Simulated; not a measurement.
**SrLi2SnS4 (I-42m): the gap under strain at three levels**

Wanted: gap changes of SrLi2SnS4 (I-42m) under several strains (per length; ions relaxed at each).

Main program and level: unnamed code; a semilocal functional, HSE06 and G0W0, plane waves, PAW.

### 1. The starting structure

The structure is tetragonal, space group I-42m (No. 121). The conventional cell has a = 6.659 Å, b = 6.659 Å, c = 7.918 Å, α = 90.00°, β = 90.00°, γ = 90.00°. Nearest to Li lie 4 S at 2.47 Å. Nearest to Sr lie 8 S at 3.08 to 3.25 Å. Nearest to Sn lie 4 S at 2.37 Å. S has 1 Sn at 2.37 Å and 2 Li at 2.47 Å and 2 Sr at 3.08 to 3.25 Å nearest. Farther neighbours and most contacts between anions are not listed.

The start is a cell from the Crystallography Open Database.

### 2. Unstrained: relaxing the ions

Gaps follow bond lengths, so the structure is brought to rest first.

This step: DFT, PBE, plane waves, PAW; PAW set soft_1.

Input file input.yaml:

```yaml
crystal:
  lattice:
    - [-3.3295, 3.3295, 3.959]
    - [3.3295, -3.3295, 3.959]
    - [3.3295, 3.3295, -3.959]
  atoms:
    - { symbol: Li, position: [0.25, 0.75, 0.5] }
    - { symbol: Li, position: [0.75, 0.25, 0.5] }
    - { symbol: Sr, position: [0.5, 0.5, 0.0] }
    - { symbol: Sn, position: [0.0, 0.0, 0.0] }
    - { symbol: S, position: [0.03526, 0.03526, 0.4132] }
    - { symbol: S, position: [0.96474, 0.37794, 0.0] }
    - { symbol: S, position: [0.62206, 0.62206, 0.5868] }
    - { symbol: S, position: [0.37794, 0.96474, 0.0] }
kpoints:
  mp_grid: { grid: [4, 4, 4] }
hamiltonian:
  xc: pbe
  pseudopotentials: { kind: paw, paw: { folder: soft_1 } }
scf:
  occupations: { method: fermi_dirac, width: 0.02 }
relax:
  f_tol: 0.01
```

Command:

```bash
$ dft run input.yaml --threads 4 --pin off --max-ram 138240MiB --backend cuda --events-out ev --progress --plain --runs-dir out --devices 1 --max-vram 26GiB
```

Numbers of over 12 decimals in the logs are rounded to 6 here.

The log of the run:

```text
GPUs: using 1 of 1 available (devices: 1).
Engine: dft, x86_64-unknown-linux-gnu
Pseudopotentials: kind: paw
Pseudopotential: Li, paw, valence charge 3, recommended cutoff 420 eV (normal), soft_1/Li.paw
Pseudopotential: Sr, paw, valence charge 10, recommended cutoff 420 eV (normal), soft_1/Sr.paw
Pseudopotential: Sn, paw, valence charge 14, recommended cutoff 420 eV (normal), soft_1/Sn.paw
Pseudopotential: S, paw, valence charge 6, recommended cutoff 420 eV (normal), soft_1/S.paw
Functional definition: PBE
  parameter kappa = 0.804
  parameter beta = 0.066725
  exchange = pbe_x(kappa = kappa, mu = beta*pi^2/3)
  correlation = pbe_c(beta = beta)
device memory: the entry about to start is reckoned to put 3.6 GiB on a device that reports 48.7 GiB free (of which the cap on the GPU budget leaves the run 26.0 GiB)
GPU FFT provider: cuFFT
GPU libraries: cuBLAS 13.8.2, cuFFT 12.4.0, cuSOLVER 12.3.4
Crystal: 8 atoms, lattice volume = 175.551 Å³
Basis set: ecut = 420 eV, 3445 PW (Γ), exchange–correlation on 90×90×90 points (8 copies of the dense FFT grid, shifted against one another)
Bands: 35, of which v1, the nominal top of the filled ones, is band 27 counted from 1 (26 counted from 0)
Symmetry: 8 space group operations
Space group: I-42m (ITA 121), of the structure as read, at distance tolerance 5.6e-5 Å
k-points: 13 of 64 (time reversal used)
Non-local potential: Li, projectors of the file, l = 0: 3, l = 1: 2, l = 2: 1
Non-local potential: Sr, projectors of the file, l = 0: 3, l = 1: 2, l = 2: 2
Non-local potential: Sn, projectors of the file, l = 0: 2, l = 1: 2, l = 2: 2, l = 3: 1
Non-local potential: S, projectors of the file, l = 0: 2, l = 1: 2, l = 2: 1
PAW form: soft (Blöchl's): semilocal exchange-correlation on the pseudo side does not see the compensation charge
PAW one-centre angular grid: Li, 110 points (default); XC on 96 Gauss nodes
PAW one-centre angular grid: Sr, 110 points (default); XC on 64 Gauss nodes
PAW one-centre angular grid: Sn, 590 points (default); XC on 64 Gauss nodes
PAW one-centre angular grid: S, 110 points (default); XC on 64 Gauss nodes
Initial density: superposition of atomic densities (chi_scale 0.1, normalization cell, long waves kept (reshape's long-wave potential 0.00 eV rms))
Initial wavefunctions: pseudopotential atomic-orbital guess
GPU buffer pool allocated for 91125 grid points (all kernels)
GPU transforms: local potential and band sums: pruned to the plane-wave sphere, on 45×45×45
Functional: x = pbe(κ = 0.804, μ = 0.219515), c = pbe(β = 0.066725)
SCF iter   1: F=—  HF=-13597.415486 eV  |F-HF|=—  |Δ(HF+E_count)|=         —  Δρ=3.43e-2  dr2=4.06e0  ethr=3.10e-3  ⟨swp⟩=10.5  Hψ=2720  notcnv=0
[...]
SCF iter   5: F=—  HF=-13596.027958 eV  |F-HF|=—  |Δ(HF+E_count)|=   2.00e-3  Δρ=3.24e-4  dr2=2.78e-4  ethr=7.95e-6  ⟨swp⟩=2.1  Hψ=806  notcnv=0  defer=33
SCF iter   6: F=—  HF=-13596.028363 eV  |F-HF|=—  |Δ(HF+E_count)|=   4.05e-4  Δρ=8.56e-5  dr2=2.11e-5  ethr=5.15e-7  ⟨swp⟩=2.0  Hψ=783  notcnv=0  defer=33
SCF iter   7: F=-13596.028391 eV  HF=-13596.028390 eV  |F-HF|=1.60e-6  |Δ(HF+E_count)|=   2.71e-5  Δρ=2.34e-5  dr2=1.53e-6  ethr=4.63e-9  ⟨swp⟩=6.2  Hψ=1838  notcnv=0
SCF 1 converged in 7 iterations: F = -13596.028391 eV  dr2 = 1.53e-6
[...]
relax step   1: F+E_penalty+E_count = -13596.02839128 eV  Δ(F+E_penalty+E_count) = +0.000e0 eV  max|allowed force component| = 2.906e-1 eV/Å  Δτ_max = 0.0000 Å  (7 SCF iters, dr2 threshold 2.50e-6 eV, accepted)
[...]
relax step   2: F+E_penalty+E_count = -13596.06181154 eV  Δ(F+E_penalty+E_count) = -3.342e-2 eV  max|allowed force component| = 5.354e-2 eV/Å  Δτ_max = 0.0436 Å  (5 SCF iters, dr2 threshold 5.28e-6 eV, accepted)
[...]
relax step   4: F+E_penalty+E_count = -13596.06308620 eV  Δ(F+E_penalty+E_count) = -3.248e-8 eV  max|allowed force component| = 2.043e-4 eV/Å  Δτ_max = 0.0000 Å  (2 SCF iters, accepted)
SCF converged after 2 iterations
Free energy (F): -13596.063086 eV
Harris-Foulkes:  -13596.063086 eV  (|F-HF|=2.49e-9)
Internal energy: -13596.063086 eV  (E = F + TS)
E sigma→0 (E₀):  -13596.063086 eV
Fermi energy:    6.323630 eV
--- Per-component energies (eV) ---
  E_band       = -420.287770
  E_kinetic    = 858.931215
  E_local      = -2933.967182  (includes V_loc(G=0)·N_el)
  E_nonlocal   = 476.598064
  E_hartree    = 1106.595033
  E_xc         = -676.759973
  E_vxc        = -592.479744  (∫ρ·V_xc dr)
  E_paw        = -9544.137685  (= ΣΔE_a)
  E_vpaw       = -442.561123  (= ΣTr[D̂ρ^β])
  E_aug_tail   = 0.000805  (compensation charges beyond the density's cutoff)
  E_ewald      = -2883.323362
  E_smearing   = -0.000000  (= −TS)
  E_closure    = 0.000000  (closes the sum)
  Σ components = -13596.063086   (vs F -13596.063086, Δ=0.00e0)
--- Forces (eV/Å), atoms counted from 1 ---
  atom   1  Li     0.00000000    -0.00000000    -0.00000000
  atom   2  Li     0.00000000     0.00000000     0.00000000
  atom   3  Sr    -0.00000000     0.00000000     0.00000000
  atom   4  Sn     0.00000000     0.00000000     0.00000000
  atom   5  S     -0.00020433    -0.00020433     0.00000970
  atom   6  S     -0.00020433     0.00020433    -0.00000970
  atom   7  S      0.00020433     0.00020433     0.00000970
  atom   8  S      0.00020433    -0.00020433    -0.00000970
  max |Σ_I F_I| component: 4.94e-17 eV/Å
--- Relaxed structure (4 steps of the walk, 4 accepted, 0 SCFs on fresh bases) ---
  F+E_penalty+E_count = -13596.06308620 eV   max|allowed force component| = 2.043e-4 eV/Å
  atoms:
    - { symbol: Li, position: [0.250000, 0.750000, 0.500000] }
    - { symbol: Li, position: [0.750000, 0.250000, 0.500000] }
    - { symbol: Sr, position: [0.500000, 0.500000, 0] }
    - { symbol: Sn, position: [0, 1.3284293029889405e-19, 0] }
    - { symbol: S, position: [0.034924, 0.034924, 0.418829] }
    - { symbol: S, position: [0.965076, 0.383905, 0.0] }
    - { symbol: S, position: [0.616095, 0.616095, 0.581171] }
    - { symbol: S, position: [0.383905, 0.965076, 0.0] }
```

It took 5.7 s on 1 × NVIDIA H100 80GB HBM3 (shared by 3 runs) with 4 threads of AMD EPYC 7R13 (Zen 3), shared host; peak memory 0.96 GiB; 8 s of CPU time.

Relaxation path:

```
step  energy less that of the first step (eV)  largest force component (eV/Å)
   1                                   0.0000                          0.2906
   2                                  -0.0334                          0.0535
   3                                  -0.0347                          0.0002
   4                                  -0.0347                          0.0002
```

Forces are held to the 8 operations that the run works with; a distortion that breaks them can't arise in this run.

The atoms that moved most (Å):

```
atom      dx      dy      dz  length
  S7  -0.019  -0.019  -0.025   0.036
  S5   0.019   0.019  -0.025   0.036
  S6   0.019  -0.019   0.025   0.036
  S8  -0.019   0.019   0.025   0.036
```

### 3. Unstrained: PBE

Input file input.yaml:

```yaml
crystal:
  lattice:
    - [-3.3295, 3.3295, 3.959]
    - [3.3295, -3.3295, 3.959]
    - [3.3295, 3.3295, -3.959]
  atoms:
    - { symbol: Li, position: [0.25, 0.75, 0.5] }
    - { symbol: Li, position: [0.75, 0.25, 0.5] }
    - { symbol: Sr, position: [0.5, 0.5, 0.0] }
    - { symbol: Sn, position: [0.0, 0.0, 0.0] }
    - { symbol: S, position: [0.0349236106, 0.0349236106, 0.4188285943] }
    - { symbol: S, position: [0.9650763894, 0.3839049836, 0.0] }
    - { symbol: S, position: [0.6160950164, 0.6160950164, 0.5811714057] }
    - { symbol: S, position: [0.3839049836, 0.9650763894, 0.0] }
kpoints:
  mp_grid: { grid: [6, 6, 6] }
  band_path:
    path:
      - [0.0, 0.0, 0.0]
      - [0.0, 0.0, 0.5]
      - [0.25, 0.25, 0.25]
      - [0.0, 0.5, 0.0]
      - [0.5, 0.5, -0.5]
      - [0.42681823, 0.57318177, -0.42681823]
      - [-0.42681823, 0.42681823, 0.42681823]
      - [-0.35363646, 0.35363646, 0.5]
    npoints: 1
hamiltonian:
  xc: pbe
  pseudopotentials: { kind: paw, paw: { folder: soft_1 } }
scf:
  occupations: { method: fermi_dirac, width: 0.02 }
  n_extra_bands: 6
output:
  eigenvalues: true
  forces: true
  stress: true
  write_density: true
  write_potential: true
  elf: true
  volumetric_format: npy
```

The log of the run:

```text
[...]
GPUs: using 1 of 1 available (devices: 1).
[...]
GPU FFT provider: cuFFT
GPU libraries: cuBLAS 13.8.2, cuFFT 12.4.0, cuSOLVER 12.3.4
Crystal: 8 atoms, lattice volume = 175.551 Å³
Basis set: ecut = 420 eV, 3445 PW (Γ), exchange–correlation on 90×90×90 points (8 copies of the dense FFT grid, shifted against one another)
Bands: 33, of which v1, the nominal top of the filled ones, is band 27 counted from 1 (26 counted from 0)
Symmetry: 8 space group operations
[...]
k-points: 30 of 216 (time reversal used)
[...]
GPU buffer pool allocated for 91125 grid points (all kernels)
[...]
SCF iter   1: F=—  HF=-13597.525565 eV  |F-HF|=—  |Δ(HF+E_count)|=         —  Δρ=3.47e-2  dr2=4.28e0  ethr=3.10e-3  ⟨swp⟩=10.2  Hψ=6132  notcnv=0
[...]
SCF iter   9: F=-13596.063076 eV  HF=-13596.063076 eV  |F-HF|=5.84e-9  |Δ(HF+E_count)|=   4.76e-8  Δρ=1.69e-6  dr2=6.24e-9  ethr=1.85e-10  ⟨swp⟩=21.8  Hψ=9883  notcnv=0
SCF 1 converged in 9 iterations: F = -13596.063076 eV  dr2 = 6.24e-9
[...]
NSCF: frozen V_eff on 8 k-points
SCF converged after 9 iterations
Free energy (F): -13596.063076 eV
[...]
Internal energy: -13596.063076 eV  (E = F + TS)
E sigma→0 (E₀):  -13596.063076 eV
Fermi energy:    6.323647 eV
[...]
--- Forces (eV/Å), atoms counted from 1 ---
  atom   1  Li     0.00000000    -0.00000000     0.00000000
  atom   2  Li     0.00000000     0.00000000     0.00000000
  atom   3  Sr    -0.00000000     0.00000000     0.00000000
  atom   4  Sn     0.00000000     0.00000000     0.00000000
  atom   5  S     -0.00033408    -0.00033408    -0.00005674
  atom   6  S     -0.00033408     0.00033408     0.00005674
  atom   7  S      0.00033408     0.00033408    -0.00005674
  atom   8  S      0.00033408    -0.00033408     0.00005674
  max |Σ_I F_I| component: 7.29e-17 eV/Å
--- Stress (GPa, compression-positive) ---
        1.393015       0.000000       0.000000
       -0.000000       1.393015      -0.000000
        0.000000      -0.000000       1.450478
  P = ⅓ Tr σ = 1.4122 GPa (14.122 kbar)
--- Band table (eV; the first three rows and the last of 30) ---
  k-point 0: bands = [... 23 lower, 4.1727, 4.5690, 4.7078, 4.7078, 7.5684, 8.9825, 9.6388, 10.1479, ... 2 higher]
  k-point 1: bands = [... 23 lower, 4.3243, 4.4072, 4.5339, 4.5497, 7.7650, 8.9404, 9.3445, 10.0209, ... 2 higher]
  k-point 2: bands = [... 23 lower, 4.0633, 4.2025, 4.3272, 4.5697, 7.8467, 9.1018, 9.3913, 9.6578, ... 2 higher]
  k-point 29: bands = [... 23 lower, 3.3238, 4.5903, 4.5903, 5.0994, 7.5569, 9.1127, 9.1127, 9.4390, ... 2 higher]
```

The job ended after 5.5 s (1 × NVIDIA H100 80GB HBM3 (shared by 3 runs) with 4 threads; peak memory 1 GiB).

The column dr2 measures how far the density is from self-consistency, as an energy; F and HF (Harris–Foulkes) agree once it is small.

Numbers from this step:

```yaml
pressure: 1.412 GPa
gap: 2.458 eV
valence_top_at: M
conduction_bottom_at: M
least_direct_gap: 2.458 eV
```

The gap is direct, at (0.500, 0.500, -0.500).

### 4. Unstrained: G0W0

G0W0 replaces the xc potential by the self-energy, built once from these orbitals. Only a window of levels is corrected, while the sums run over the empty bands that the input names. This step takes PAW set soft_1 files.

This step: G0W0 on PBE, plane waves, PAW; PAW set soft_1.

input.yaml, the sections that differ from step 3:

```yaml
kpoints:
  mp_grid: { grid: [4, 4, 4] }
scf:
  occupations: { method: fixed }
gw:
  n_empty_bands: 660
  ecut_chi: 140
  qp_bands: [v2, c2]
  qp_kpoints: band_edges
  screening: { model: contour_deformation }
# crystal, hamiltonian: as in step 3
# output: removed
```

The log of the run:

```text
GPUs: using 1 of 1 available (devices: 1).
[...]
GPU FFT provider: cuFFT
GPU libraries: cuBLAS 13.8.2, cuFFT 12.4.0, cuSOLVER 12.3.4
Crystal: 8 atoms, lattice volume = 175.551 Å³
Basis set: ecut = 420 eV, 3445 PW (Γ)
Bands: 35, of which v1, the nominal top of the filled ones, is band 27 counted from 1 (26 counted from 0)
Symmetry: 8 space group operations
[...]
k-points: 13 of 64 (time reversal used)
[...]
GPU buffer pool allocated for 91125 grid points (all kernels)
[...]
SCF iter   1: F=—  HF=-13597.527348 eV  |F-HF|=—  |Δ(HF+E_count)|=         —  Δρ=3.46e-2  dr2=4.30e0  ethr=3.10e-3  ⟨swp⟩=7.0  Hψ=2087  notcnv=0  defer=68
[...]
SCF iter   8: F=-13596.063147 eV  HF=-13596.063147 eV  |F-HF|=2.16e-8  |Δ(HF+E_count)|=   1.97e-6  Δρ=5.53e-6  dr2=7.42e-8  ethr=1.85e-10  ⟨swp⟩=16.2  Hψ=2948  notcnv=0
SCF 1 converged in 8 iterations: F = -13596.063147 eV  dr2 = 7.42e-8
[...]
G₀W₀ screening: q 1/13
[... further progress lines ...]
[...]
SCF converged after 8 iterations
Free energy (F): -13596.063147 eV
[...]
Internal energy: -13596.063147 eV  (E = F + TS)
E sigma→0 (E₀):  -13596.063147 eV
Fermi energy:    5.099416 eV
[...]
--- Band table (eV; the first three rows and the last of 13) ---
  k-point 0: bands = [... 23 lower, 4.1728, 4.5691, 4.7078, 4.7078, 7.5684, 8.9826, 9.6388, 10.1479, ... 4 higher]
  k-point 1: bands = [... 23 lower, 4.2653, 4.3037, 4.4613, 4.5307, 7.8211, 8.9642, 9.2908, 9.8663, ... 4 higher]
  k-point 2: bands = [... 23 lower, 3.7554, 4.0026, 4.0122, 4.5324, 7.9545, 9.2550, 9.7128, 9.7895, ... 4 higher]
  k-point 12: bands = [... 23 lower, 3.3239, 4.5903, 4.5903, 5.0994, 7.5569, 9.1128, 9.1128, 9.4391, ... 4 higher]
--- G₀W₀: contour deformation, 6 samples at zero and on the imaginary axis and 2 off it, 64 q-points, 660 empty bands' worth ---
  eigenvalues of the whole cell's RPA ε∞ on this k-mesh (on a slab, of 1 + 4πα/V) = 4.7132, 4.8944, 4.8944; static W/v taken at q = 0 is 0.206901
  gw.qp_kpoints: band_edges: 13 of 13 stored k-points solved, in 1 pass; an edge of the gap read off the rows below is read off those points alone
    ik  band        ε_KS         Σx   Σc(E_QP)       V_xc       Z   E_QP_lin       E_QP  E_QP is
     0    26      4.7078   -18.0884     1.9670   -15.2097  0.7551     3.7826     3.7963  root
     0    27      4.7078   -18.0884     1.9670   -15.2097  0.7551     3.7826     3.7963  root
     0    28      7.5684   -10.0102    -3.7343   -14.1801  0.7843     8.0059     8.0039  root
     0    29      8.9826    -5.7249    -3.8042    -9.8678  0.7988     9.3228     9.3213  root
     1    26      4.4613   -17.8641     2.0666   -14.8668  0.7522     3.5155     3.5307  root
     1    27      4.5307   -17.3328     2.0477   -14.3296  0.7543     3.5589     3.5752  root
     1    28      7.8211   -10.6785    -3.7532   -14.9496  0.7768     8.3421     8.3390  root
     1    29      8.9642    -5.0479    -3.7918    -9.1430  0.8032     9.2686     9.2675  root
[...]
12    26      4.5903   -17.7310     2.1855   -14.5879  0.7505     3.6160     3.6328  root
    12    27      5.0994   -18.0931     2.0839   -15.0553  0.7547     4.1305     4.1456  root
    12    28      7.5569    -9.0232    -3.8052   -13.3324  0.7931     8.0637     8.0609  root
    12    29      9.1128    -7.2096    -3.9021   -11.4612  0.7949     9.4638     9.4622  root
```

The job ended after 35 s (1 × NVIDIA H100 80GB HBM3 (shared by 3 runs) with 4 threads; peak memory 2.6 GiB).

Numbers from this step:

```
bands summed                                 : 687
RPA ε∞ on this mesh (eigenvalues)            : 4.713, 4.894, 4.894
plane waves in the screening matrix          : 635
q-points in the mesh                         : 64
G0W0 gap on the mesh                         : 3.858 eV
k of the valence top                         : -0.5, -0.5, -0.5
k of the conduction bottom                   : 0, 0, 0
starting gap on the mesh                     : 2.457 eV
Z at the valence top                         : 0.7547
Z at the conduction bottom                   : 0.7843
least direct G0W0 gap on the computed points : 3.915 eV
```

The gap on the mesh goes from 2.46 eV to 3.86 eV, a correction of +1.40 eV. Between the two edge states, bare exchange in place of the xc potential would open the gap by 7.21 eV, and correlation takes back 5.82 eV.

### 5. Unstrained: HSE06

The screened hybrid is the usual rung above semilocal functionals: a quarter of exact exchange, cut off beyond a few ångström.

This step: DFT, HSE06, plane waves, PAW; PAW set soft_1.

Edit input.yaml of step 4 so:

```diff
@@ -16,4 +16,15 @@
   mp_grid: { grid: [4, 4, 4] }
+  band_path:
+    path:
+      - [0.0, 0.0, 0.0]
+      - [0.0, 0.0, 0.5]
+      - [0.25, 0.25, 0.25]
+      - [0.0, 0.5, 0.0]
+      - [0.5, 0.5, -0.5]
+      - [0.42681823, 0.57318177, -0.42681823]
+      - [-0.42681823, 0.42681823, 0.42681823]
+      - [-0.35363646, 0.35363646, 0.5]
+    npoints: 1
 hamiltonian:
-  xc: pbe
+  xc: hse06
   pseudopotentials: { kind: paw, paw: { folder: soft_1 } }
@@ -21,7 +32,4 @@
   occupations: { method: fixed }
-gw:
-  n_empty_bands: 660
-  ecut_chi: 140
-  qp_bands: [v2, c2]
-  qp_kpoints: band_edges
-  screening: { model: contour_deformation }
+  n_extra_bands: 6
+output:
+  eigenvalues: true
```

The log of the run:

```text
[...]
GPUs: using 1 of 1 available (devices: 1).
[...]
davidson cushion auto → on  (no smearing: the cushion is to keep the highest requested band from converging to the state above it; pin scf.eigensolver.cushion to override)
[...]
GPU FFT provider: cuFFT
GPU libraries: cuBLAS 13.8.2, cuFFT 12.4.0, cuSOLVER 12.3.4
Crystal: 8 atoms, lattice volume = 175.551 Å³
Basis set: ecut = 420 eV, 3445 PW (Γ)
Bands: 33, of which v1, the nominal top of the filled ones, is band 27 counted from 1 (26 counted from 0)
Symmetry: 8 space group operations
[...]
k-points: 13 of 64 (time reversal used)
[...]
GPU buffer pool allocated for 91125 grid points (all kernels)
[...]
SCF iter   1: F=—  HF=-13597.292827 eV  |F-HF|=—  |Δ(HF+E_count)|=         —  Δρ=3.34e-2  dr2=4.09e0  ethr=1.00e-1  ⟨swp⟩=7.8  Hψ=1465  notcnv=0
[...]
hybrid SCF converged: 2 outer / 8 inner (+5 warm-up), last move |dexx| = 8.81e-7 eV, tail = 1.01e-7 eV
Stability not checked: this state was not tested for a lower state beside it, because the functional holds exact exchange (a hybrid, or Hartree-Fock), whose exchange loop this test does not read (fock_operator; see scf.lower_state_search)
Free energy (F): -13605.596921 eV
Frozen-core exchange: fock
[...]
Internal energy: -13605.596921 eV  (E = F + TS)
E sigma→0 (E₀):  -13605.596921 eV
Fermi energy:    4.419617 eV
[...]
--- Band table (eV; the first three rows and the last of 13) ---
  k-point 0: bands = [... 23 lower, 3.4536, 3.8884, 4.0454, 4.0454, 7.9659, 9.3246, 10.0211, 10.5661, ... 2 higher]
  k-point 1: bands = [... 23 lower, 3.5240, 3.5999, 3.7721, 3.8553, 8.2279, 9.3017, 9.6608, 10.2689, ... 2 higher]
  k-point 2: bands = [... 23 lower, 2.9895, 3.2590, 3.2844, 3.8281, 8.3647, 9.6067, 10.0549, 10.2487, ... 2 higher]
  k-point 12: bands = [... 23 lower, 2.5964, 3.8779, 3.8779, 4.4196, 7.9543, 9.4673, 9.4673, 9.8626, ... 2 higher]
```

It took 22 s on 1 × NVIDIA H100 80GB HBM3 (shared by 3 runs) with 4 threads; peak memory 1.3 GiB.

Numbers from this step:

```
gap                     : 3.535 eV
valence top at          : M
conduction bottom at    : M
least direct gap        : 3.535 eV
exact-exchange fraction : 0.25
```

The gap stands +1.08 eV against PBE.

[end of part 1 of 4]

[Paths, hosts, dates, memory and timing lines, banners, echoed tables and standing remarks are left out of the program output.]

[Logs are printed without paths, hosts, clocks, repeated set-up lines and the standing remarks that a program may print on its own settings, such as how far it seeks lower states.]

[Runs of the session that timed out or met a known fault of the program may be left out.]

[Cells called generated may have been cut or substituted from an entry of the Crystallography Open Database or the Materials Project.]

[Hosts, paths, dates, database ids (printed as entryN), source tags and the programs' standing remarks are cut or masked in the printed files.]
